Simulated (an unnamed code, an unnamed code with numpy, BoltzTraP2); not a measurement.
# What limits the mobility in NaTlI2 (invented, CuAu-ordered zincblende type)

Wanted: Fröhlich constants, polaron energies and a first estimate of mobilities in NaTlI2 (invented, CuAu-ordered zincblende type). The cell was relaxed beforehand at this level; its volume lies 28.4 % over that of the starting entry.

Method: DFT PBEsol, scalar-relativistic, plane waves, PAW, in the unnamed code.

**1. Set-up**

Symmetry: P-4m2, No. 115, tetragonal system. The conventional cell has a = 5.215 Å, b = 5.215 Å, c = 7.452 Å, α = 90.00°, β = 90.00°, γ = 90.00°. Na has 4 I at 3.08 Å nearest. Nearest to Tl lie 4 I at 3.34 Å. I has 2 Na at 3.08 Å and 2 Tl at 3.34 Å nearest. Farther neighbours and most contacts between anions are not listed.

**2. Tight relaxation**

The runs that follow take small differences, which need a base closer to rest than an ordinary relaxation gives.

Input file input.yaml:

```yaml
crystal:
  lattice:
    - [5.2145210312, 0.0, 0.0]
    - [0.0, 5.2145210312, 0.0]
    - [0.0, 0.0, 7.4518977022]
  atoms:
    - { symbol: Na, position: [0.0, 0.0, 0.0] }
    - { symbol: Tl, position: [0.5, 0.5, 0.5] }
    - { symbol: I, position: [0.0, 0.5, 0.2195470284] }
    - { symbol: I, position: [0.5, 0.0, 0.7804529716] }
kpoints:
  mp_grid: { grid: [6, 6, 4] }
hamiltonian:
  xc: pbesol
scf:
  occupations: { method: fixed }
output:
  forces: true
  stress: true
  eigenvalues: true
relax:
  adjacent_minimum: "off"
  f_tol: 0.001
  max_steps: 60
  cell: { stress_tol: 0.01 }
```

On the command line:

```sh
> dft run input.yaml --threads 2 --pin off --max-ram 5120MiB --backend cpu --events-out ev --progress --plain --runs-dir out
```

Numbers of over 12 decimals in the logs are rounded to 6 here.

Log:

```text
Engine: dft, x86_64-unknown-linux-gnu
Pseudopotentials: kind: paw
Pseudopotential: Na, paw, valence charge 9, recommended cutoff 420 eV (normal), Na.paw
Pseudopotential: Tl, paw, valence charge 13, recommended cutoff 420 eV (normal), Tl.paw
Pseudopotential: I, paw, valence charge 17, recommended cutoff 420 eV (normal), I.paw
Functional definition: PBEsol
  exchange = pbesol_x
[...]
F+E_penalty+E_count = -27639.33681157 eV   max|allowed force component| = 3.483e-4 eV/Å   (the final SCF, on the basis selected at the relaxed cell)
  cell:  # Å, volume = 202.5969 Å³
    - [5.215223, 0, 0]
    - [0, 5.215223, 0.0]
    - [0, 0.0, 7.448812]
  atoms:
    - { symbol: Na, position: [0, 0, 0.0] }
    - { symbol: Tl, position: [0.5, 0.5, 0.500000] }
    - { symbol: I, position: [0, 0.5, 0.219214] }
    - { symbol: I, position: [0.5, 0, 0.780786] }
[key lines of the parts left out:]
SCF converged after 6 iterations
Free energy (F): -27639.336812 eV
Fermi energy:    1.940789 eV
P = ⅓ Tr σ = -0.0010 GPa (-0.010 kbar)
```

Run time: 27 s. Hardware: 2 threads of Intel Xeon Platinum 8375C at 2.90GHz (Ice Lake), shared host; peak memory 0.57 GiB.

Little changed from the start: no atom moved by 0.005 Å and no cell edge by 0.1 %.

Numbers from this step:

| Quantity | Value |
| --- | --- |
| free energy | -27639.3368 eV |
| pressure | -0.001017 GPa |
| energy per atom | -6909.8342 eV |
| volume per atom | 50.65 Å³ |
| VBM k | -0.5, -0.5, -0.5 |
| CBM k | 0, 0, -0.5 |
| gap on the ground-state mesh | 2.624 eV |
| direct gap on the ground-state mesh | 3.001 eV |

**3. Curvature at the band edges**

Central differences along 13 directions give the curvature at each extremum. Two step lengths are used, which the caption names.

Input file input.yaml:

```yaml
crystal:
  lattice:
    - [5.2152230948, 0.0, 0.0]
    - [0.0, 5.2152230948, 0.0]
    - [0.0, 0.0, 7.448812242]
  atoms:
    - { symbol: Na, position: [0.0, 0.0, 0.0] }
    - { symbol: Tl, position: [0.5, 0.5, 0.5] }
    - { symbol: I, position: [0.0, 0.5, 0.2192141479] }
    - { symbol: I, position: [0.5, 0.0, 0.7807858521] }
kpoints:
  mp_grid: { grid: [6, 6, 4] }
hamiltonian:
  xc: pbesol
scf:
  occupations: { method: gaussian, width: 0.01 }
  n_extra_bands: 10
output:
  eigenvalues: true
  eigenstates:
    kpoints:
      - [0.0, 0.0, -0.5]
      - [0.006640228, 0.0, -0.5]
      - [0.0, 0.006640228, -0.5]
      - [0.0, 0.0, -0.490515878]
      - [0.00469535, 0.00469535, -0.5]
      - [0.00469535, -0.00469535, -0.5]
      - [0.00469535, 0.0, -0.493293713]
      - [0.00469535, 0.0, -0.506706287]
      [... 257 more points cut here ...]
checkpoint:
  read: start.run
  write: ck
  compress: false
  write_wavefunctions: false
  write_every: 100000
```

Log:

```text
Warning: checkpoint.read: basis.xc_grid differs: saved 2, current 1 (points along each axis for each point of the dense box; where the key is left out runs that use forces, runs that use the stress, dielectric runs by a finite field, finite-displacement phonons, runs of phonons.displacement_patterns under a GGA or a meta-GGA, phonons by method: dfpt, dielectric runs by the response, runs on support functions, runs on [...]
[...]
--- Band table (eV; the first three rows and the last of 30) ---
  k-point 0: bands = [... 24 lower, 0.7021, 0.8194, 0.8194, 0.8782, 4.9366, 5.6449, 6.0641, 6.0641, ... 6 higher]
  k-point 1: bands = [... 24 lower, 0.3741, 0.7356, 0.7356, 1.3120, 4.7436, 5.9638, 6.1351, 6.1351, ... 6 higher]
  k-point 2: bands = [... 24 lower, 0.5387, 0.5550, 0.5550, 1.5633, 4.5646, 6.2102, 6.2102, 6.5463, ... 6 higher]
  k-point 29: bands = [... 24 lower, 0.2205, 0.2205, 0.3134, 1.9408, 5.5286, 5.5286, 6.9369, 7.3949, ... 6 higher]
[key lines of the parts left out:]
SCF converged after 3 iterations
Free energy (F): -27639.336840 eV
Fermi energy:    3.252715 eV
```

Elapsed: 51 s, on 2 threads; peak memory 1.1 GiB.

This step gave:

```yaml
gap: 2.624 eV
least_direct_gap_at_the_extrema: 3.001 eV
```

Principal masses from central differences at 0.008 and 0.03 1/Å; none where several bands meet, where no mass tensor could be fitted or where the gap at the point is too small for a parabola. Band extrema:

| band | point | k1 | k2 | k3 | valleys in the zone | degeneracy | E - E_VBM (eV) | direct gap there (eV) | m1 (m_e) | m2 (m_e) | m3 (m_e) | DOS mass of one valley (m_e) | conductivity mass (m_e) | non-parabolicity (1/eV) |
| --- | --- | --- | --- | --- | --- | --- | --- | --- | --- | --- | --- | --- | --- | --- |
| conduction | Z | 0 | 0 | -0.5 | 1 | 1 | 2.624 | 3.001 | 0.439 | 0.439 | 0.765 | 0.528 | 0.512 | - |
| conduction | M | -0.5 | -0.5 | 0 | 1 | 2 | 2.892 | 3.383 | - | - | - | - | - | - |
| conduction | R | 0 | -0.5 | -0.5 | 2 | 1 | 3.211 | 4.031 | 0.87 | 1.14 | 1.32 | 1.09 | 1.08 | - |
| valence | A | -0.5 | -0.5 | -0.5 | 1 | 1 | 0 | 3.588 | 0.635 | 1.39 | 1.39 | 1.07 | 0.995 | - |
| valence | (0.12,-0.5,0) | 0.125 | -0.5 | 0 | 4 | 1 | -0.2143 | 3.584 | 0.85 | 2.08 | 2.41 | 1.62 | 1.45 | - |

The refined gap is 2.624 eV, within a few meV of the value on the ground-state mesh. Spin–orbit coupling is left out, and with these heavy atoms it can move the edges and change the masses.

**4. Deformation potentials**

Levels of different cells share no zero. Differences between bands need none; single edges are taken against the potential at the nuclei and a deep semicore band.

This step: DFT PBEsol, scalar-relativistic, plane waves, PAW (unnamed code with numpy post-processing).

Numbers from this step:

```yaml
modulus_for_uniform_scaling_voigt: 10.8 GPa
conduction_volume_potential: 1.445 eV, from the deepest semicore band
valence_volume_potential: 0.167 eV, from the deepest semicore band
longitudinal_constants: 12.1, 12.1, 11.4 GPa, along x, y and z of the run's Cartesian frame, ions relaxed
effective_acoustic_potentials: 1.46, 1.36 eV, electrons and holes, as the scattering model takes them: the volume part, with a shear part where a uniaxial potential or b and d were obtained; below cubic symmetry the r.m.s. over the strain directions that were run, each counted once
bulk_modulus: 10.8 GPa
volume_deformation_potential_of_the_gap: 1.278 eV, dE_gap/dlnV
pressure_coefficient_of_the_gap: -88.9 meV/GPa
```

Central differences at +-0.005; hydro per unit volume strain; mean over a degenerate set; potential at the nuclei: smooth potential under a Gaussian of 0.2 Å, mean over atoms; neither reference gives absolute potentials. Deformation, by row:

| strain | band | point | kx (Å⁻¹) | ky (Å⁻¹) | kz (Å⁻¹) | dE/d(strain), from the electrostatic potential at the nuclei (eV) | the same from the deepest semicore band (eV) | lowest branch less the mean (eV) | highest branch less the mean (eV) |
| --- | --- | --- | --- | --- | --- | --- | --- | --- | --- |
| hydro | conduction | Z | 0 | 0 | -0.422 | -0.164 | 1.445 | - | - |
| hydro | conduction | M | -0.602 | -0.602 | 0 | 0.813 | 2.422 | 0 | 0 |
| hydro | conduction | R | 0 | -0.602 | -0.422 | -0.384 | 1.225 | - | - |
| hydro | valence | A | -0.602 | -0.602 | -0.422 | -1.442 | 0.167 | - | - |
| xx | conduction | Z | 0 | 0 | -0.422 | -0.325 | 1.415 | - | - |
| xx | conduction | M | -0.602 | -0.602 | 0 | 0.969 | 2.709 | -1.44 | 1.44 |
| xx | conduction | R | 0 | -0.602 | -0.422 | 0.317 | 2.057 | - | - |
| xx | conduction | R | -0.602 | 0 | -0.422 | 0.954 | 2.695 | - | - |
| xx | valence | A | -0.602 | -0.602 | -0.422 | -0.687 | 1.054 | - | - |
| zz | conduction | Z | 0 | 0 | -0.422 | 0.153 | 1.505 | - | - |
| zz | conduction | M | -0.602 | -0.602 | 0 | 0.492 | 1.844 | 0 | 0 |
| zz | conduction | R | 0 | -0.602 | -0.422 | -2.432 | -1.079 | - | - |
| zz | valence | A | -0.602 | -0.602 | -0.422 | -2.963 | -1.611 | - | - |

One per cent more volume, by uniform scaling, moves the gap of 2.62 eV by +13 meV.

**5. Zone-centre phonons and dielectric response**

The response to fields and displacements at Γ gives ε∞, the Born charges and the optical modes.

This step: DFT PBEsol, scalar-relativistic, plane waves, PAW (unnamed code).

input.yaml, the sections that differ from step 3:

```yaml
scf:
  occupations: { method: fixed }
output:
  eigenvalues: true
phonons:
  method: dfpt
  dielectric: true
  rigid_motions: translations
# crystal, kpoints, hamiltonian: as in step 3
# checkpoint: removed
```

Log:

```text
[...]
Crystal: 4 atoms, lattice volume = 202.597 Å³
Basis set: ecut = 420 eV, 3969 PW (Γ), exchange–correlation on 72×72×100 points (8 copies of the dense FFT grid, shifted against one another)
Bands: 34, of which v1, the nominal top of the filled ones, is band 28 counted from 1 (27 counted from 0)
Symmetry: 8 space group operations
k-points: 76 of 144 (irreducible under 1 space group operation, time reversal used)
[...]
optical modes at Γ + LO–TO along q̂ = [1.0000, 0.0000, 0.0000]:
      ω (cm⁻¹)  modes    IR ((D/Å)²/amu)
[...]
optical modes at Γ + LO–TO along q̂ = [0.0000, 1.0000, 0.0000]:
      ω (cm⁻¹)  modes    IR ((D/Å)²/amu)
[...]
optical modes at Γ + LO–TO along q̂ = [0.0000, 0.0000, 1.0000]:
      ω (cm⁻¹)  modes    IR ((D/Å)²/amu)
[...]
68.44      1             0.0000
         79.67      1             0.3375
        137.34      2             2.4784
        154.37      1             1.8887
[key lines of the parts left out:]
SCF converged after 9 iterations
Free energy (F): -27639.336812 eV
Fermi energy:    1.940787 eV
```

Wall time 3 min (2 threads); peak memory 2.2 GiB.

This step gave:

```
point group : -42m
```

ε∞:

```
3.21 0.00 0.00
0.00 3.21 0.00
0.00 0.00 3.30
```

ε₀ (ions relaxed, fixed cell):

```
6.07 0.00 0.00
0.00 6.07 0.00
0.00 0.00 5.72
```

Born charge (rows field, columns displacement) (e), principal values of the symmetric part by kind of site:

| atom | atoms with these values | low | middle | high | mean |
| --- | --- | --- | --- | --- | --- |
| Na1 | 1 | 1.03 | 1.03 | 1.16 | 1.08 |
| Tl2 | 1 | 1.38 | 1.38 | 1.48 | 1.41 |
| I3 | 2 | -1.55 | -1.32 | -0.86 | -1.25 |

In full for I3:

```
-1.55  0.00  0.00
 0.00 -0.86  0.00
 0.00  0.00 -1.32
```

No LO-TO term; unit eigenvectors of the mass-weighted matrix. Modes at Γ, with each element's share of the kinetic energy:

| mode | frequency (cm⁻¹) | symmetry | Na % | Tl % | I % |
| --- | --- | --- | --- | --- | --- |
| 1 | 0.0 | - | 5 | 42 | 53 |
| 2 | 0.0 | - | 5 | 42 | 53 |
| 3 | 0.0 | - | 5 | 42 | 53 |
| 4 | 16.5 | E | 10 | 15 | 74 |
| 5 | 16.5 | E | 10 | 15 | 74 |
| 6 | 66.0 | E | 0 | 42 | 58 |
| 7 | 66.0 | E | 0 | 42 | 58 |
| 8 | 68.4 | - | 0 | 0 | 100 |
| 9 | 69.1 | - | 0 | 56 | 43 |
| 10 | 135.3 | B2 | 95 | 1 | 4 |
| 11 | 137.3 | E | 85 | 0 | 15 |
| 12 | 137.3 | E | 85 | 0 | 15 |

Displacements in mode 4 (16.5 cm⁻¹), the largest set to 1:
```
Na1  0.99 -0.11  0.00
Tl2 -0.41  0.05  0.00
I3  -0.53 -0.12  0.00
I4   1.00  0.06  0.00
```

Displacements in mode 12 (137.3 cm⁻¹), the largest set to 1:
```
Na1  1.00  0.00  0.00
Tl2  0.00  0.00  0.00
I3  -0.01  0.00  0.00
I4  -0.18  0.00  0.00
```

The ions raise the dielectric constant from 3.24 to 5.95, as means over the axes. At Γ itself the modes leave out the LO-TO term; with it the longitudinal polar modes lie above their transverse partners.

**6. Polaron and mobility models**

The masses and dielectric data now enter closed formulas: Feynman's polaron for polar coupling.

This step: DFT PBEsol, scalar-relativistic, plane waves, PAW (unnamed code with numpy post-processing).

Isotropic Froehlich model, one effective LO mode; binding, v, w, mass and radius near 0 K, while the mobility takes v and w at 300 K. Polarons, by row:

| carrier | Froehlich alpha | alpha hw (meV) | Feynman binding energy (meV) | v | w | model mass v²/w² (band masses) | radius (Å) | Hellwarth mobility at 300 K (cm²/Vs) |
| --- | --- | --- | --- | --- | --- | --- | --- | --- |
| electron | 3.09 | 45.7 | 48.1 | 3.4 | 2.49 | 1.87 | 30.4 | 17.1 |
| hole | 4.4 | 65 | 70.2 | 3.77 | 2.22 | 2.89 | 17.1 | 4.88 |

Polar modes alone. Electron mobility, Hellwarth polaron against temperature:

| temperature (K) | electron mobility, Hellwarth polaron (cm²/Vs) |
| --- | --- |
| 100 | 36.3 |
| 150 | 25 |
| 200 | 20.8 |
| 300 | 17.1 |
| 400 | 15.2 |
| 500 | 14 |
| 700 | 12.3 |

Polar modes alone. The hole mobility, Hellwarth polaron by temperature:

| temperature (K) | hole mobility, Hellwarth polaron (cm²/Vs) |
| --- | --- |
| 100 | 8.96 |
| 150 | 6.44 |
| 200 | 5.6 |
| 300 | 4.88 |
| 400 | 4.5 |
| 500 | 4.23 |
| 700 | 3.84 |

Formulas: α = (e²/4πε₀ħ)(1/ε∞ − 1/ε₀)√(m/2ħω) with the density-of-states mass of one valley; Feynman's variational v and w at temperature (Ōsaka), with Hellwarth's mobility on the conductivity mass; acoustic rate ∝ D² kT g(E)/C; Brooks–Herring impurities; elastic rates added at each energy, and the polar term solved with its in-scattering on Rode's ladder of energies E ± ħω; hydrogenic level 13.6 eV · m/ε₀² on the conductivity mass.

The models took:

| Quantity | Value |
| --- | --- |
| masses from | DFT PBEsol, scalar-relativistic, plane waves, PAW  |
| coupling from | DFT PBEsol, scalar-relativistic, plane waves, PAW  |
| ε∞ | 3.244  |
| ε static | 5.952  |
| LO energy | 14.77 meV, effective (Hellwarth-Biaggio B) |
| longitudinal modulus | 11.9 GPa |
| potential reference | deepest semicore band  |
| electron DOS mass | 0.528 m_e, one valley and band |
| electron conductivity mass | 0.512 m_e |
| electron valleys or bands | 1  |
| hole DOS mass | 1.07 m_e, one valley and band |
| hole conductivity mass | 0.995 m_e |
| hole valleys or bands | 1  |

**7. Outcome**

- electron polaron: α = 3.09, binding 48.1 meV, Hellwarth mobility (polar modes) 17.1 cm²/Vs at 300 K
- hole polaron: α = 4.4, binding 70.2 meV, Hellwarth mobility (polar modes) 4.88 cm²/Vs at 300 K

In words: Both carriers couple with intermediate strength, and form large polarons of raised mass. No relaxation-time mobility is given for the electron: its polar coupling is too strong for a scattering picture. No relaxation-time mobility is given for the hole: its polar coupling is too strong for a scattering picture. The continuum model cannot tell whether a carrier traps itself on a few atoms, as holes do in many halides and oxides. The pressure coefficient in the table follows from the strain along each axis, since pressure strains this cell unevenly. These are closed-form models on parabolic, isotropic bands, good for trends. They leave out intervalley, optical deformation and piezoelectric scattering, so where polar coupling is weak the mobilities can be several times too high, for holes up to ten times. Semilocal functionals usually give gaps that are too small, and light masses that are too light along with them. Spin–orbit coupling is left out, which can shift and split bands of the heavier elements. The structure was built on a prototype and is not known to exist; its stability against other structures was not tested. Below cubic symmetry pressure strains the axes unequally, so the pressure coefficient is built from the potentials along the axes and differs from −a/B.

[Launcher and loader lines and one remark on files are left out of these logs.]

[Logs are printed without paths, hosts, clocks, repeated set-up lines and the standing remarks that a program may print on its own settings, such as how far it seeks lower states.]

[Hosts, paths, dates, database ids (printed as entryN), source tags and the programs' standing remarks are cut or masked in the printed files.]
